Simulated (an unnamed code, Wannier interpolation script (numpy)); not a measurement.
# Spin Hall response of 2H PtSSe monolayer

Wanted: a Wannier model of 2H PtSSe monolayer with spin–orbit coupling and its spin Hall conductivity.

Method: PBE, plane waves, spinors with spin–orbit coupling; Wannier interpolation on the unnamed code's states.

Most raw output is cut from this account.

### 1. Starting point

The cell holds 3 atoms: 1 Pt, 1 S and 1 Se. Its edges and angles: a = 3.166 Å, b = 3.166 Å, c = 16.210 Å, α = 90.0°, β = 90.0°, γ = 120.0°. own sheet built from covalent radii, 13 A of vacuum; start for a relaxation. Vacuum lies along c.

 

### 2. Coarse relaxation

The built sheet is only a guess, so atoms and in-plane cell are relaxed first, cheaply: no spin–orbit coupling and a coarse mesh. The height of the cell is held.

Contents of input.yaml:

```yaml
crystal:
  lattice:
    - [3.16589, 0.0, 0.0]
    - [-1.582945, 2.741741, 0.0]
    - [0.0, 0.0, 16.21]
  atoms:
    - { symbol: Pt, position: [0.0, 0.0, 0.50458064] }
    - { symbol: S, position: [0.33333333, 0.66666667, 0.59685141] }
    - { symbol: Se, position: [0.33333333, 0.66666667, 0.39856795] }
kpoints:
  mp_grid: { grid: [6, 6, 1] }
scf:
  occupations: { method: fermi_dirac, width: 0.05 }
  max_iter: 100
hamiltonian:
  xc: pbe
relax:
  adjacent_minimum: "off"
  f_tol: 0.05
  max_steps: 40
  cell: { fix: [c, alpha, beta] }
```

Launch:

```console
$ dft run input.yaml --threads 4 --pin off --max-ram 10240MiB --backend cpu --events-out ev --progress --plain --runs-dir out
```

It took 6.1 s on 4 threads of Arm Neoverse V2, shared host; peak memory 0.44 GiB; 21 s of CPU time.

The steps of the relaxation:

```tsv
step	energy less that of the first step (eV)	largest force component (eV/Å)	pressure (GPa)	volume (Å³)
1	0.0000	1.5122	6.89	140.70
2	-0.4580	0.6705	0.58	155.12
3	-0.6146	0.2729	-0.14	168.91
4	-0.6261	0.1463	-0.01	173.42
5	-0.6273	0.0447	0.07	172.66
6	-0.6273	0.0176	-0.05	173.07
7	-0.6274	0.0033	0.00	172.88
8*	-0.6349	0.0023	0.09	172.88
9	-0.6353	0.0010	0.01	173.78
10*	-0.6353	0.0009	0.01	173.78
```

Relaxation steps marked * repeat the geometry before them on a plane-wave basis chosen anew for their cell, so energy and pressure can jump there.

The run keeps the 6 symmetry operations that it works with, so distortions that break them were not tested.

```tsv
cell as run	before	after	change
a (Å)	3.166	3.518	+11.1 %
b (Å)	3.166	3.518	+11.1 %
```

The atoms that moved most (Å, along periodic axes as changes of fractional coordinates times the final cell, across vacuum about the mean position):

```tsv
atom	dx	dy	dz	length
S2	0.000	0.000	-0.155	0.155
Se3	0.000	0.000	0.128	0.128
Pt1	0.000	0.000	0.027	0.027
```

Final coordinates:

```cif
data_structure
_symmetry_space_group_name_H-M 'P 1'
_symmetry_Int_Tables_number 1
_cell_length_a 3.5184
_cell_length_b 3.5184
_cell_length_c 16.2100
_cell_angle_alpha 90.000
_cell_angle_beta 90.000
_cell_angle_gamma 120.000
_cell_volume 173.78
loop_
_atom_site_label
_atom_site_type_symbol
_atom_site_fract_x
_atom_site_fract_y
_atom_site_fract_z
_atom_site_occupancy
Pt1 Pt 0.00000 0.00000 0.50627 1
S2 S 0.33333 0.66667 0.58728 1
Se3 Se 0.33333 0.66667 0.40645 1
```

### 3. Relaxation

A finer mesh and a tighter force limit carry the relaxation on; a new start also renews the basis for the changed cell.

Contents of input.yaml:

```yaml
crystal:
  lattice:
    - [3.5184330824, 0.0, 0.0]
    - [-1.7592165412, 3.0470524309, 0.0]
    - [0.0, 0.0, 16.21]
  atoms:
    - { symbol: Pt, position: [0.0, 0.0, 0.5062678813] }
    - { symbol: S, position: [0.3333333333, 0.6666666667, 0.5872819068] }
    - { symbol: Se, position: [0.3333333333, 0.6666666667, 0.406450212] }
kpoints:
  mp_grid: { grid: [8, 8, 1] }
scf:
  occupations: { method: fermi_dirac, width: 0.05 }
  max_iter: 100
hamiltonian:
  xc: pbe
relax:
  adjacent_minimum: "off"
  f_tol: 0.01
  max_steps: 60
  cell: { fix: [c, alpha, beta] }
```

Elapsed: 3.2 s, on 4 threads; peak memory 0.45 GiB; 11 s of CPU time.

Step by step:

```tsv
step	energy less that of the first step (eV)	largest force component (eV/Å)	pressure (GPa)	volume (Å³)
1	0.0000	0.1292	0.06	173.78
2	-0.0046	0.0174	0.04	176.37
3	-0.0047	0.0078	-0.02	177.09
4*	-0.0049	0.0079	-0.02	177.09
```

Relaxation steps marked * repeat the geometry before them on a plane-wave basis chosen anew for their cell, so energy and pressure can jump there.

The run keeps the 6 symmetry operations that it works with, so distortions that break them were not tested.

```tsv
cell as run	before	after	change
a (Å)	3.518	3.552	+0.9 %
b (Å)	3.518	3.552	+0.9 %
```

The atoms that moved most (Å, along periodic axes as changes of fractional coordinates times the final cell, across vacuum about the mean position):

```tsv
atom	dx	dy	dz	length
S2	0.000	0.000	-0.030	0.030
Se3	0.000	0.000	0.025	0.025
```

Final coordinates:

```xyz
3
Lattice="3.5517 0.0000 0.0000 -1.7758 3.0758 0.0000 0.0000 0.0000 16.2100" Properties=species:S:1:pos:R:3
Pt    0.0000    0.0000    8.2110
S     0.0000    2.0506    9.4901
Se    0.0000    2.0506    6.6139
```

The relaxations use PAW potentials, the runs below norm-conserving ones.

### 4. The state with spin–orbit coupling

A spin Hall current needs spin–orbit coupling here, so the states are spinors from the start. The run fixes the density and the energy scale for the windows of the Wannier step. A path through the zone is solved too, as a test for the model.

Contents of input.yaml:

```yaml
crystal:
  lattice:
    - [3.5516823469, 0.0, 0.0]
    - [-1.7758411734, 3.0758471386, 0.0]
    - [0.0, 0.0, 16.21]
  atoms:
    - { symbol: Pt, position: [0.0, 0.0, 0.5065393174] }
    - { symbol: S, position: [0.3333333333, 0.6666666667, 0.5854453122] }
    - { symbol: Se, position: [0.3333333333, 0.6666666667, 0.4080153705] }
kpoints:
  mp_grid: { grid: [7, 7, 1] }
  band_path:
    path:
      - [0.0, 0.0, 0.0]
      - [0.5, 0.0, 0.0]
      - [0.3333333333, 0.3333333333, 0.0]
      - [0.0, 0.0, 0.0]
    npoints: 15
scf:
  occupations: { method: fermi_dirac, width: 0.05 }
  n_extra_bands: 8
  max_iter: 120
hamiltonian:
  xc: pbe
  pseudopotentials: { kind: nc_fr }
magnetization:
  noncollinear: true
  spin_orbit: true
basis:
  ecutwfc: 940.0
output:
  write_bands: true
  eigenvalues: true
checkpoint:
  write: ck
```

Wall time 44 s (4 threads); peak memory 2.1 GiB.

Numbers from this step:

```yaml
fermi_energy: 0.8881 eV
```

The run, held to time reversal, converged; its Fermi energy lies at 0.89 eV on this program's zero.

The cutoff lies under the one recommended for these potentials, to save time; total energies need not be converged at it.

### 5. Topological invariants

The run restarts from the converged density, follows the filled states over planes of the zone, and reads parities where the symmetry of the state allows it.

input.yaml, the sections that differ from step 4:

```yaml
kpoints:
  mp_grid: { grid: [7, 7, 1] }
checkpoint:
  read: ck
output:
  topological_invariants: true
# crystal, scf, hamiltonian, magnetization, basis: as in step 4
```

Elapsed: 45 s, on 4 threads; peak memory 2.7 GiB.

Planes of the zone:

```tsv
normal	place	result
b3	centre	ν = 0
```

The Z₂ index is 0: no edge states are protected by time reversal. But these bands overlap the next ones in energy by 0.52 eV, so the system conducts: the index belongs to the lowest 40 bands, and no quantised response follows.

### 6. Overlaps and projections

The dense sums are done on a tight-binding model made from this coarse mesh. The frozen window covers the Fermi energy, where the model has to be best; the outer window reaches high to give the trial orbitals states to project on.

Trial orbitals: Pt 6s, Pt 5d, S 3s, S 3p, Se 4s and Se 4p (28 spinor functions). The windows are counted from the Fermi energy of the run before: outer to 10.0 eV above it, frozen to 2.3 eV.

Edit input.yaml of step 5 so:

```diff
@@ -25,3 +25,14 @@
   read: ck
+  post_process_only: true
 output:
-  topological_invariants: true
+  wannier:
+    kmesh: [5, 5, 1]
+    projections:
+      - { species: Pt, l: s, shell: 6 }
+      - { species: Pt, l: d, shell: 5 }
+      - { species: S, l: s, shell: 3 }
+      - { species: S, l: p, shell: 3 }
+      - { species: Se, l: s, shell: 4 }
+      - { species: Se, l: p, shell: 4 }
+    seedname: w
+    disentanglement: { window: [-14.47, 10.89], frozen_window: [-14.47, 3.22] }
```

It took 41 s on 4 threads; peak memory 1.7 GiB; 2.7 min of CPU time.

The run warns that some states missed the solver's threshold; the test on the path below shows whether that reached the model.

The run wrote the overlaps, projections and energies for the next step.

### 7. Sums over the zone

The spin Berry curvature peaks sharply where spin–orbit coupling splits states near the Fermi energy, so the sum is repeated on finer meshes, and a temperature smooths the occupation step.

A script picks the subspace from the projections, lowers the spread by a short descent, and takes spin and orbital operators from the orthonormalised projections. Pairs of states closer than 0.02 eV are damped in the spin and orbital sums (the key broadening serves the optics alone). Meshes are rounded to multiples of the Wannier mesh, and the results are averaged over the point group, which imposes its zeros and equalities. The tops of the windows are set anew from the energies on the Wannier mesh. The cell holds 16.2 Å along the normal, vacuum included. Logs give S/cm of that cell; tables and results give the sheet's conductance, and components with a current or field along the normal have no meaning.

Contents of berry.in:

```
seed = w
model = projections
fermi_energy = 0.88808
temperature = 100
threads = 4
electrons = 22
meshes = 55 55 1  115 115 1  170 170 1
reduce_mesh = true
outer_window = -14.47 10.72
frozen_window = -14.47 3.47
subspace_iterations = 15
spread_steps = 150
start = atomic
broadening = 0.1
plane = -0.5 -0.5 -0.0  1 0 0  0 1 0
plane_points = 61
node_window = 0.2
node_mesh = 14
bands_file = bands.tsv
path = 0 0 0  0.5 -0 0  0.33333333 0.33333333 0  0 0 0
check_window = 1.5
```

Launch:

```console
$ python berry.py berry.in
```

Wall time 7.7 s (4 threads); peak memory 0.14 GiB.

The model follows the run's bands within 1.5 eV of the Fermi energy to 11 meV r.m.s. and 34 meV at worst, inside the 50 and 400 meV that were set as limits.

Wannier model against the run's bands. Electronic bands along the path, in eV, zero at the Fermi level of the self-consistent run; # counts the bands kept:

```tsv
point	#13	#14	#15	#16	#17	#18	#19	#20
Γ	0.27	0.27	0.38	0.38	0.75	0.75	0.78	0.78
0.53 of the way	-1.13	-0.91	-0.54	-0.49	-0.03	0.18	0.95	0.98
M	-2.16	-2.14	-1.59	-1.59	0.82	0.83	1.23	1.23
0.53 of the way	-2.66	-2.48	-1.44	-0.79	0.52	0.61	0.99	1.09
K	-2.98	-2.82	-1.30	-0.52	0.30	0.55	0.90	1.11
0.53 of the way	-1.11	-1.01	-0.73	-0.66	-0.16	-0.01	0.89	1.07
Γ	0.27	0.27	0.38	0.38	0.75	0.75	0.78	0.78
```

The same for DFT:

```tsv
point	#13	#14	#15	#16	#17	#18	#19	#20
Γ	0.27	0.27	0.38	0.38	0.75	0.75	0.78	0.78
M	-2.17	-2.17	-1.61	-1.61	0.83	0.83	1.26	1.26
K	-2.98	-2.82	-1.28	-0.49	0.29	0.55	0.89	1.10
Γ	0.27	0.27	0.38	0.38	0.75	0.75	0.78	0.78
```

On the meshes from coarse to fine the spin Hall component z:xy at 100 K reads 0.254, 0.244 and 0.246 (hbar/e) e²/h. The last step changes it by under 1 %, so at the Fermi energy the sum has settled for this model.

T = 100 K, mesh [170, 170, 1]. Spin Hall conductivity, z:xy against shift of the Fermi energy, zero at the neutral filling:

```tsv
shift of the Fermi energy (eV)	spin Hall conductivity, z:xy ((hbar/e) e²/h)
-1.50	-0.041
-1.35	0.088
-1.20	0.281
-1.05	0.653
-0.95	0.828
-0.80	1.03
-0.65	0.843
-0.50	0.403
-0.35	0.169
-0.20	-0.115
-0.05	0.053
0.00	0.246
0.05	0.233
0.20	0.487
0.35	0.226
0.50	0.141
0.65	1.05
0.80	0.829
0.95	0.118
1.05	0.11
1.20	0.102
1.35	-0.035
1.50	-0.035
```

Sign(Ω) log10(1 + |Ω|/Å²), Ω along z of the filled states over k along [1.0, 0.0, 0.0] and k along [0.0, 1.0, 0.0].

Values, 12 rows by 16 columns, each cell a mean:
```
-0.06  0.12  0.21  0.20  0.16  0.24  0.25  0.15 -0.09 -0.27 -0.32 -0.20 -0.09 -0.23 -0.27 -0.18
-0.26 -0.11 -0.01 -0.17 -0.02  0.04 -0.05  0.07  0.01 -0.20 -0.30 -0.13  0.26  0.20 -0.16 -0.30
-0.26 -0.07  0.17 -0.07 -0.24 -0.27 -0.23 -0.29  0.18  0.10 -0.18 -0.19  0.15  0.33  0.17 -0.19
-0.21  0.07  0.05  0.34  0.19 -0.03 -0.48 -0.51  0.20  0.24  0.04 -0.03 -0.20 -0.15 -0.14 -0.21
-0.24 -0.01  0.08  0.31  0.21 -0.10  0.28  0.01 -0.35  0.28  0.21  0.02  0.00 -0.25 -0.28 -0.27
-0.11 -0.04  0.14  0.26  0.24 -0.36  0.02 -0.02  0.02 -0.32  0.13  0.34  0.23 -0.07 -0.16 -0.14
 0.14  0.16  0.08 -0.23 -0.41 -0.27  0.35 -0.02  0.03  0.00  0.27 -0.24 -0.31 -0.16  0.04  0.11
 0.27  0.28  0.26  0.03 -0.09 -0.25 -0.21  0.35  0.01 -0.30  0.05 -0.20 -0.28 -0.07 -0.01  0.24
 0.21  0.13  0.15  0.21  0.03 -0.09 -0.21 -0.19  0.39  0.43  0.13 -0.13 -0.33 -0.04 -0.08  0.21
 0.19 -0.17 -0.33 -0.15  0.20  0.16 -0.13 -0.19  0.29  0.22  0.33  0.28  0.09 -0.16  0.08  0.26
 0.30  0.16 -0.20 -0.27  0.13  0.31  0.20 -0.01 -0.05  0.08  0.09  0.09  0.16  0.01  0.11  0.25
 0.18  0.27  0.23  0.08  0.19  0.32  0.27  0.09 -0.15 -0.25 -0.24 -0.17 -0.20 -0.22 -0.12  0.06
```
Columns: k along [1.0, 0.0, 0.0] from -0.5 to 0.5; rows upwards: k along [0.0, 1.0, 0.0] from -0.5 to 0.5.

### 8. A check by hand

The log gives 58.8 (ħ/e) × S/cm for a cell 16.21 Å high. A sheet's conductance is that value times the height: 58.8 S/cm × 16.21×10⁻⁸ cm = 0.953×10⁻⁵ S. One quantum is e²/h = 3.874×10⁻⁵ S, so the sheet carries 0.246 (ħ/e) × e²/h, whatever the vacuum.

### 9. Summary of results

```yaml
spin_hall_conductivity_z_xy_spin_current_field_at_100_k: 0.246 (hbar/e) e²/h
wannier_functions: 28, miss along the path 11 meV r.m.s. near the Fermi energy
direct_gap_above_the_lowest_40_bands: open
z_index_of_the_sheet: 0
```

What this shows: The spin Hall conductivity z:xy is 0.246 (hbar/e) e²/h. Within ±1.0 eV this spin Hall component is largest in size, about 1.1, with the Fermi energy shifted by 0.65 eV, and it changes sign in that range; away from zero shift the mesh wasn't checked. The largest component of the tensor is another one, x:xx with -0.575 on the last mesh and -0.576 on the one before. The Z₂ index is 0: no edge states are protected by time reversal. But these bands overlap the next ones in energy by 0.52 eV, so the system conducts: the index belongs to the lowest 40 bands, and no quantised response follows. The curvature on the map reaches about 126 Å². Only the intrinsic part is computed; wherever there are carriers, scattering adds side-jump and skew parts of either sign.

[Logs and program files are shortened in this print: banners, set-up blocks, solver, clock and traceback lines can be left out without a mark of their own.]

[Logs are printed without paths, hosts, clocks, repeated set-up lines and the standing remarks that a program may print on its own settings, such as how far it seeks lower states.]

[Hosts, paths, dates, database ids (printed as entryN), source tags and the programs' standing remarks are cut or masked in the printed files.]

[Where a cell is said to come from a database of computed structures, the database is the Materials Project.]

[Lattice constants of own cells that a recipe calls measured were typed without a cited source.]
